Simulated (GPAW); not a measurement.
**2H-CrOSe monolayer: simulated STM images**

Aim: Tersoff-Hamann images of 2H-CrOSe monolayer at several biases.

Program: GPAW 26.7.0. Level of theory: GPAW, PAW setups; layer in a repeated cell with vacuum, relaxation of atoms and in-plane cell, in the first sound run; inputs show where later runs differ. Results are calculated unless marked as measured.

**1. Set-up**

The cell holds 3 atoms: 1 Se, 1 Cr and 1 O. Its edges and angles: a = 2.927 Å, b = 2.927 Å, c = 18.738 Å, α = 90.0°, β = 90.0°, γ = 120.0°. Vacuum lies along c.

Coordinates:

```
Se Cr O
1.0
     2.92678    0.00000    0.00000
    -1.46339    2.53467    0.00000
     0.00000    0.00000   18.73750
Se Cr O
1 1 1
Direct
  0.33333 0.66667 0.42695
  0.00000 0.00000 0.52317
  0.33333 0.66667 0.57305
```

**2. Relaxing the atoms**

Forces are removed first; all later runs use this geometry.

run.py

```python
import json
import numpy as np
from ase import Atoms
from ase.filters import FrechetCellFilter
from ase.optimize import BFGS
from gpaw import GPAW, PW

slab = Atoms(
    ['Se', 'Cr', 'O'],
    positions=[
        [-0.00000, 1.68978, 8.00000],
        [0.00000, 0.00000, 9.80291],
        [-0.00000, 1.68978, 10.73748]],
    cell=[[2.92678, 0.0, 0.0], [-1.46339, 2.53467, 0.0], [0.0, 0.0, 18.7375]],
    pbc=[True, True, True])

slab.calc = GPAW(mode=PW(600), xc='PBE', kpts={'size': (12, 12, 1), 'gamma': True},
                 occupations={'name': 'fermi-dirac', 'width': 0.05}, nbands='160%',
                 convergence={'density': 1e-05}, maxiter=200,
                 symmetry={'tolerance': 1e-3}, txt='slab.txt')
result = {}
# The in-plane cell is free; stress needs a cell that repeats along all three vectors
path = []
opt = BFGS(FrechetCellFilter(slab, mask=[1, 1, 0, 0, 0, 1]), maxstep=0.2)
opt.attach(lambda: path.append((slab.get_potential_energy(), slab.positions.tolist(), slab.get_forces().tolist())))
result['relaxed'] = bool(opt.run(fmax=0.02, steps=45))
result['path'] = path
result['cell'] = slab.cell.tolist()
print('in-plane lattice', slab.cell.cellpar().round(4)[[0, 1, 5]])
energy = slab.get_potential_energy()
fermi = slab.calc.get_fermi_level()
v = slab.calc.get_electrostatic_potential().mean((0, 1)) - fermi
n = slab.calc.get_pseudo_density().mean((0, 1))
L = slab.cell[2, 2]
z = np.arange(len(v)) * L / len(v)
low, high = slab.positions[:, 2].min(), slab.positions[:, 2].max()
below, above = np.interp([low - 5.8, high + 5.8], z, v)
slopes = [np.interp(x, z, np.gradient(v, z)) for x in (low - 5.8, high + 5.8)]
eps = np.array([[slab.calc.get_eigenvalues(k, s) for k in range(len(slab.calc.get_ibz_k_points()))]
                for s in range(slab.calc.get_number_of_spins())]) - fermi
top, bottom = eps[eps < 0].max(), eps[eps > 0].min()
dipole = slab.get_dipole_moment()[2]
print(f'energy {energy:.4f} eV, Fermi level {fermi:.4f} eV, dipole {dipole:.5f} e A')
print(f'potential 5.8 A off the faces, from the Fermi level: lower {below:.4f} eV, upper {above:.4f} eV')
print(f'slope of the potential there: lower {slopes[0]:.5f}, upper {slopes[1]:.5f} eV/A')
print(f'nearest levels on the mesh: {top:.4f} and {bottom:.4f} eV')
print('magnetic moment', round(slab.get_magnetic_moment(), 3))
result.update(energy=energy, fermi=fermi, dipole=dipole, below=below, above=above, slopes=slopes, edges=[top, bottom],
              z=z.tolist(), v=v.tolist(), n=n.tolist(), positions=slab.positions.tolist(),
              forces=slab.get_forces(apply_constraint=False).tolist(), moments=slab.get_magnetic_moments().tolist())
json.dump(result, open('result.json', 'w'))
```

The run is started by

```sh
> OMP_NUM_THREADS=1 OPENBLAS_NUM_THREADS=1 python run.py
```

Log:

```text
Step          Energy          fmax
BFGS:    0      -20.574972        0.884200
BFGS:    1      -20.590005        0.683417
BFGS:    2      -20.605993        0.242919
BFGS:    3      -20.607767        0.064682
BFGS:    4      -20.607237        0.051613
BFGS:    5      -20.606214        0.018988
in-plane lattice [  2.9214   2.9214 120.    ]
energy -20.6001 eV, Fermi level -1.2900 eV, dipole -0.14665 e A
potential 5.8 A off the faces, from the Fermi level: lower 4.8198 eV, upper 5.6644 eV
slope of the potential there: lower -0.19175, upper -0.19151 eV/A
nearest levels on the mesh: -0.0428 and 0.0394 eV
magnetic moment 0.0
```

It took 75 s on 1 thread of AMD EPYC 9B45 (Zen 5), shared host; peak memory 0.28 GiB.

This run has no spin polarisation, although Cr can carry a moment.

This step gave:

```yaml
dipole_along_the_normal: -0.1467 e·Å
levels_nearest_the_fermi_level_on_the_mesh: -0.04279, 0.03942 eV from the Fermi level
```

Table of electrostatic potential energy of an electron (without an applied field's), less the Fermi level, planar mean by z:

| z (Å) | electrostatic potential energy of an electron (without an applied field's), less the Fermi level, planar mean (eV) |
| --- | --- |
| 0.0 | 5.25 |
| 0.5 | 5.15 |
| 1.0 | 5.06 |
| 1.5 | 4.96 |
| 2.0 | 4.86 |
| 2.5 | 4.77 |
| 3.0 | 4.67 |
| 3.5 | 4.58 |
| 4.0 | 4.48 |
| 4.5 | 4.38 |
| 5.0 | 4.28 |
| 5.5 | 4.16 |
| 6.0 | 3.95 |
| 6.5 | 3.32 |
| 7.0 | 0.746 |
| 7.5 | -9.60 |
| 8.0 | -28.3 |
| 8.5 | -12.4 |
| 9.0 | -5.46 |
| 9.5 | -14.8 |
| 10.0 | -15.1 |
| 10.5 | -9.90 |
| 11.0 | -4.83 |
| 11.5 | 4.84 |
| 12.0 | 6.27 |
| 12.5 | 6.40 |
| 13.0 | 6.34 |
| 13.5 | 6.25 |
| 14.0 | 6.15 |
| 14.5 | 6.06 |
| 15.0 | 5.96 |
| 15.5 | 5.87 |
| 16.0 | 5.77 |
| 16.5 | 5.68 |
| 17.0 | 5.58 |
| 17.5 | 5.48 |
| 18.0 | 5.39 |
| 18.5 | 5.29 |

The pseudo valence density, planar mean oscillates, so the rows of the table below give means over windows of 1 Å about each position, cut where the curve ends. Its maxima inside the range that stand out by 2 % of the span (Å: e/Å³): 7.6: 0.483, 8.5: 0.547, 9.9: 0.650, 10.8: 1.01. Its minima: 8.0: 0.255, 9.0: 0.402, 10.1: 0.613.

Pseudo valence density, planar mean against z; means over each step:

| z (Å) | pseudo valence density, planar mean (e/Å³) |
| --- | --- |
| 4 | 2.3e-5 |
| 5 | 5.3e-4 |
| 6 | 0.0117 |
| 7 | 0.189 |
| 8 | 0.408 |
| 9 | 0.455 |
| 10 | 0.662 |
| 11 | 0.669 |
| 12 | 0.0399 |
| 13 | 8.7e-4 |
| 14 | 2.7e-5 |

The relaxation lowered the energy of the cell by 0.0343 eV (energies extrapolated to zero smearing; the optimiser's log prints free energies). The largest force left on a free atom is 0.019 eV/Å.

**3. The slab's potential**

With the geometry fixed, the planar mean of the potential gives the vacuum level on each side.

This step: GPAW, PAW setups; slab in vacuum (GPAW 26.7.0).

run.py

```python
import json
import numpy as np
from ase import Atoms
from ase.dft.stm import STM
from gpaw import GPAW, PW

slab = Atoms(
    ['Se', 'Cr', 'O'],
    positions=[
        [0.00000, 1.68667, 8.00000],
        [-0.00000, 0.00000, 9.72979],
        [0.00000, 1.68667, 10.73150]],
    cell=[[2.9214, -0.0, 0.0], [-1.4607, 2.53001, 0.0], [0.0, 0.0, 18.7315]],
    pbc=[True, True, False])

slab.calc = GPAW(mode=PW(500), xc='PBE', kpts={'size': (12, 12, 1), 'gamma': True},
                 occupations={'name': 'fermi-dirac', 'width': 0.05}, nbands='160%',
                 convergence={'density': 1e-05}, maxiter=200,
                 poissonsolver={'dipolelayer': 'xy'},
                 symmetry={'tolerance': 1e-3}, txt='slab.txt')
result = {}
energy = slab.get_potential_energy()
fermi = slab.calc.get_fermi_level()
v = slab.calc.get_electrostatic_potential().mean((0, 1)) - fermi
n = slab.calc.get_pseudo_density().mean((0, 1))
L = slab.cell[2, 2]
z = np.arange(len(v)) * L / len(v)
low, high = slab.positions[:, 2].min(), slab.positions[:, 2].max()
below, above = np.interp([low - 5.8, high + 5.8], z, v)
slopes = [np.interp(x, z, np.gradient(v, z)) for x in (low - 5.8, high + 5.8)]
eps = np.array([[slab.calc.get_eigenvalues(k, s) for k in range(len(slab.calc.get_ibz_k_points()))]
                for s in range(slab.calc.get_number_of_spins())]) - fermi
top, bottom = eps[eps < 0].max(), eps[eps > 0].min()
dipole = slab.get_dipole_moment()[2]
print(f'energy {energy:.4f} eV, Fermi level {fermi:.4f} eV, dipole {dipole:.5f} e A')
print(f'potential 5.8 A off the faces, from the Fermi level: lower {below:.4f} eV, upper {above:.4f} eV')
print(f'slope of the potential there: lower {slopes[0]:.5f}, upper {slopes[1]:.5f} eV/A')
print(f'nearest levels on the mesh: {top:.4f} and {bottom:.4f} eV')
print('magnetic moment', round(slab.get_magnetic_moment(), 3))
result.update(energy=energy, fermi=fermi, dipole=dipole, below=below, above=above, slopes=slopes, edges=[top, bottom],
              z=z.tolist(), v=v.tolist(), n=n.tolist(), positions=slab.positions.tolist(),
              forces=slab.get_forces(apply_constraint=False).tolist(), moments=slab.get_magnetic_moments().tolist())

# Images need the states of the whole zone, up to time reversal
slab.calc = slab.calc.fixed_density(symmetry={'point_group': False}, txt='states.txt', nbands='250%',
                                    convergence={'bands': 'CBM+1.3'})
stm = STM(slab)
result['stm'] = []
for bias in [-1.0, 1.0]:
    height = high + 4.0
    current = stm.get_averaged_current(bias, height)
    x, y, h = stm.scan(bias, current)
    i, f = divmod(height / L * stm.ldos.shape[2], 1)
    I = abs((1 - f) * stm.ldos[:, :, int(i)] + f * stm.ldos[:, :, int(i) + 1])
    print(f'bias {bias} V: mean current at 4.0 A {current:.4e}, corrugation {np.ptp(h):.4f} A')
    result['stm'].append(dict(bias=bias, current=current, h=(h - high).tolist(), I=I.tolist()))
json.dump(result, open('result.json', 'w'))
```

Log:

```text
energy -20.2440 eV, Fermi level -1.3299 eV, dipole -0.11095 e A
potential 5.8 A off the faces, from the Fermi level: lower 3.9398 eV, upper 6.6607 eV
slope of the potential there: lower 0.00048, upper -0.00012 eV/A
nearest levels on the mesh: -0.0445 and 0.0373 eV
magnetic moment 0.0
bias -1.0 V: mean current at 4.0 A 2.6113e-07, corrugation 0.3399 A
bias 1.0 V: mean current at 4.0 A 3.5161e-07, corrugation 0.1642 A
```

Run time: 37 s. Hardware: 1 thread; peak memory 0.38 GiB.

This step gave:

```
dipole along the normal                    : -0.1109 e·Å
levels nearest the Fermi level on the mesh : -0.04455, 0.03733 eV from the Fermi level
upper work function                        : 6.661 eV
lower work function                        : 3.940 eV
corrugation -1                             : 0.3399 Å
corrugation 1                              : 0.1642 Å
```

Electrostatic potential energy of an electron (without an applied field's), less the Fermi level, planar mean against z:

| z (Å) | electrostatic potential energy of an electron (without an applied field's), less the Fermi level, planar mean (eV) |
| --- | --- |
| 0.0 | 5.30 |
| 0.5 | 3.94 |
| 1.0 | 3.94 |
| 1.5 | 3.94 |
| 2.0 | 3.94 |
| 2.5 | 3.94 |
| 3.0 | 3.94 |
| 3.5 | 3.94 |
| 4.0 | 3.94 |
| 4.5 | 3.94 |
| 5.0 | 3.93 |
| 5.5 | 3.90 |
| 6.0 | 3.77 |
| 6.5 | 3.18 |
| 7.0 | 0.439 |
| 7.5 | -10.6 |
| 8.0 | -28.3 |
| 8.5 | -11.5 |
| 9.0 | -5.63 |
| 9.5 | -15.4 |
| 10.0 | -14.5 |
| 10.5 | -10.3 |
| 11.0 | -3.90 |
| 11.5 | 5.06 |
| 12.0 | 6.42 |
| 12.5 | 6.62 |
| 13.0 | 6.65 |
| 13.5 | 6.66 |
| 14.0 | 6.66 |
| 14.5 | 6.66 |
| 15.0 | 6.66 |
| 15.5 | 6.66 |
| 16.0 | 6.66 |
| 16.5 | 6.66 |
| 17.0 | 6.66 |
| 17.5 | 6.66 |
| 18.0 | 6.66 |
| 18.5 | 6.17 |

Table of pseudo valence density, planar mean by z:

| z (Å) | pseudo valence density, planar mean (e/Å³) |
| --- | --- |
| 0.00 | 2.1e-6 |
| 0.57 | -1.4e-6 |
| 0.96 | -1.5e-6 |
| 1.53 | 2.4e-6 |
| 1.91 | 2.4e-6 |
| 2.48 | -1.6e-6 |
| 3.06 | 3.9e-6 |
| 3.44 | 6.8e-6 |
| 4.01 | 1.9e-5 |
| 4.59 | 1.2e-4 |
| 4.97 | 3.8e-4 |
| 5.54 | 0.00211 |
| 5.93 | 0.00674 |
| 6.50 | 0.0390 |
| 7.07 | 0.200 |
| 7.45 | 0.437 |
| 8.03 | 0.256 |
| 8.60 | 0.511 |
| 8.98 | 0.403 |
| 9.56 | 0.582 |
| 9.94 | 0.631 |
| 10.51 | 0.918 |
| 11.09 | 0.591 |
| 11.47 | 0.150 |
| 12.04 | 0.0156 |
| 12.62 | 0.00181 |
| 13.00 | 4.3e-4 |
| 13.57 | 5.4e-5 |
| 13.95 | 1.4e-5 |
| 14.53 | 4.2e-6 |
| 15.10 | 0 |
| 15.48 | 0 |
| 16.06 | 2.1e-6 |
| 16.63 | -1.0e-6 |
| 17.01 | -1.1e-6 |
| 17.58 | 2.0e-6 |
| 17.97 | 2.0e-6 |
| 18.54 | -1.3e-6 |

Tip height over the top atom over a1 and a2. Sample bias -1 V, constant current at the mean current 4.0 Å over the top atom.

Ten even steps from '0' (3.88 Å) to '9' (4.22 Å):
```
4211000990001124
3100009990000134
3101223322101344
4002222222004555
4002211220046666
1093212390155555
1993223991244442
9992229991244421
1002200112455421
1001001224555422
4000045445555445
4101465445554456
3113565444444565
3234565422245654
4444565211256544
5433441191144334
```
Columns: a1 from 0 to 0.938; rows upwards: a2 from 0 to 0.938.

Local density of states summed over the bias window over a1 and a2. Sample bias -1 V, constant height 4.0 Å over the top atom.

Values in units of 1e-7 arbitrary, 16 rows by 16 columns:
```
3.1 2.4 2.1 2.2 2.0 1.8 1.8 2.0 2.0 1.8 1.8 2.0 2.2 2.1 2.4 3.1
2.7 2.1 1.9 1.8 1.7 1.8 2.2 2.4 2.2 1.8 1.7 1.8 1.9 2.1 2.7 3.1
2.7 2.2 1.8 1.8 2.1 2.5 2.6 2.6 2.5 2.1 1.8 1.8 2.2 2.7 3.2 3.2
2.9 2.0 1.7 2.1 2.5 2.3 1.9 2.3 2.5 2.1 1.7 2.0 2.9 3.6 3.9 3.6
2.8 1.8 1.8 2.5 2.3 1.3 1.3 2.3 2.5 1.8 1.8 2.8 3.6 3.8 3.8 3.6
2.3 1.8 2.2 2.6 1.9 1.3 1.9 2.6 2.2 1.8 2.3 3.3 3.4 3.5 3.4 3.3
2.1 2.0 2.4 2.6 2.3 2.3 2.6 2.4 2.0 2.1 2.5 2.9 3.0 3.0 2.9 2.5
2.0 2.0 2.2 2.5 2.5 2.5 2.2 2.0 2.0 2.2 2.5 2.9 3.1 2.9 2.5 2.2
2.1 1.8 1.8 2.1 2.1 1.8 1.8 2.1 2.2 2.5 2.8 3.4 3.4 2.8 2.5 2.2
2.3 1.8 1.7 1.8 1.7 1.8 2.3 2.5 2.5 2.8 3.6 4.1 3.6 2.8 2.5 2.5
2.8 2.0 1.8 1.8 2.0 2.8 3.3 2.9 2.9 3.4 4.1 4.1 3.4 2.9 2.9 3.3
2.9 2.2 1.9 2.2 2.9 3.6 3.4 3.0 3.1 3.4 3.6 3.4 3.1 3.0 3.4 3.6
2.7 2.1 2.1 2.7 3.6 3.8 3.5 3.0 2.9 2.8 2.8 2.9 3.0 3.5 3.8 3.6
2.7 2.4 2.7 3.2 3.9 3.8 3.4 2.9 2.5 2.5 2.5 2.9 3.4 3.8 3.9 3.2
3.1 3.1 3.1 3.2 3.6 3.6 3.3 2.5 2.2 2.2 2.5 3.3 3.6 3.6 3.2 3.1
3.3 3.1 2.7 2.7 2.9 2.8 2.3 2.1 2.0 2.1 2.3 2.8 2.9 2.7 2.7 3.1
```
Columns: a1 from 0 to 0.938; rows upwards: a2 from 0 to 0.938.

Tip height over the top atom over a1 and a2. Sample bias 1 V, constant current at the mean current 4.0 Å over the top atom.

Ten even steps from '_' (3.91 Å) to '@' (4.08 Å):
```
##==..__..==--::::--==..__..==##
**..____::--::::::--::____..**%%
++____..::::----::::..____++@@@@
++..::::::==++==::::::..++@@@@@@
##++--::==####==::--++##@@@@@@@@
++--::--++##++--::--++##@@@@@@##
..::::--====--::::..::##@@@@##::
..::::::::::::::..__::##%%##::__
..----::::----..__..==%%%%==..__
++++::..::==++::::==##%%##==::::
##..____..########%%%%%%%%######
++______++@@@@@@%%%%##%%%%@@@@@@
++....++@@@@@@@@##====##@@@@@@@@
**==**@@@@@@@@##::..::##@@@@@@@@
####%%@@@@@@##::____::##@@@@@@%%
%%##**++++##++......++##++++**##
```
Columns: a1 from 0 to 0.938; rows upwards: a2 from 0 to 0.938.

Local density of states summed over the bias window over a1 and a2. Sample bias 1 V, constant height 4.0 Å over the top atom.

Ten even steps from '0' (2.24 × 1e-7 arbitrary) to '9' (4.85 × 1e-7 arbitrary):
```
7411344224431147
6100233233200168
5101233332101588
5322244422235898
5433466433457997
4433464334468986
2223443222358853
1233233210268620
2432234201488410
4421244324797423
5300356568998656
5101578888788887
5115899864468998
6468998521258998
7788876300367888
8765554212455567
```
Columns: a1 from 0 to 0.938; rows upwards: a2 from 0 to 0.938.

The potential is flat to 4.8e-4 eV/Å where it is read, so the vacuum is wide enough.

**4. Outcome**

```yaml
work_function_upper_and_lower_face: 6.661 and 3.940 eV
dipole_along_the_normal: -0.111 e Å
corrugation_at_minus_1_v: 0.340 Å as printed, 0.093 Å or less without short-wave noise
corrugation_at_1_v: 0.164 Å as printed, 0.099 Å or less without short-wave noise
```

At -1 V and 1 V GPAW's map carries short-wave noise, which can't be real at this height: without waves under 1.5 Å it spans 0.093 Å against 0.34 Å printed and 0.099 Å against 0.16 Å printed. The reading below uses the filtered value, which may still be too high. The tip height varies by 0.093 to 0.099 Å over the cell, much the same at every bias tried. Negative sample bias images filled states, positive bias empty ones. The two faces differ by 2.7 eV, the step that the slab's dipole makes (e p/(ε0 A) gives 2.7 eV), so the dipole layer is needed. The images are of Tersoff-Hamann type: an s-wave tip, no tip-sample forces, heights closer than in a microscope. The relaxation of atoms and cell ran in a fully periodic cell without the dipole layer, so the atoms of this polar layer felt a small spurious field. The runs had no spin polarisation, so a magnetic state, which thin layers of d-metal atoms can have, wasn't tested. The layer's cell and atoms come from the relaxation; spin-orbit coupling and temperature are left out.

[Logs are printed without paths, hosts, clocks, repeated set-up lines and the standing remarks that a program may print on its own settings, such as how far it seeks lower states.]

[Hosts, paths, dates, database ids (printed as entryN), source tags and the programs' standing remarks are cut or masked in the printed files.]
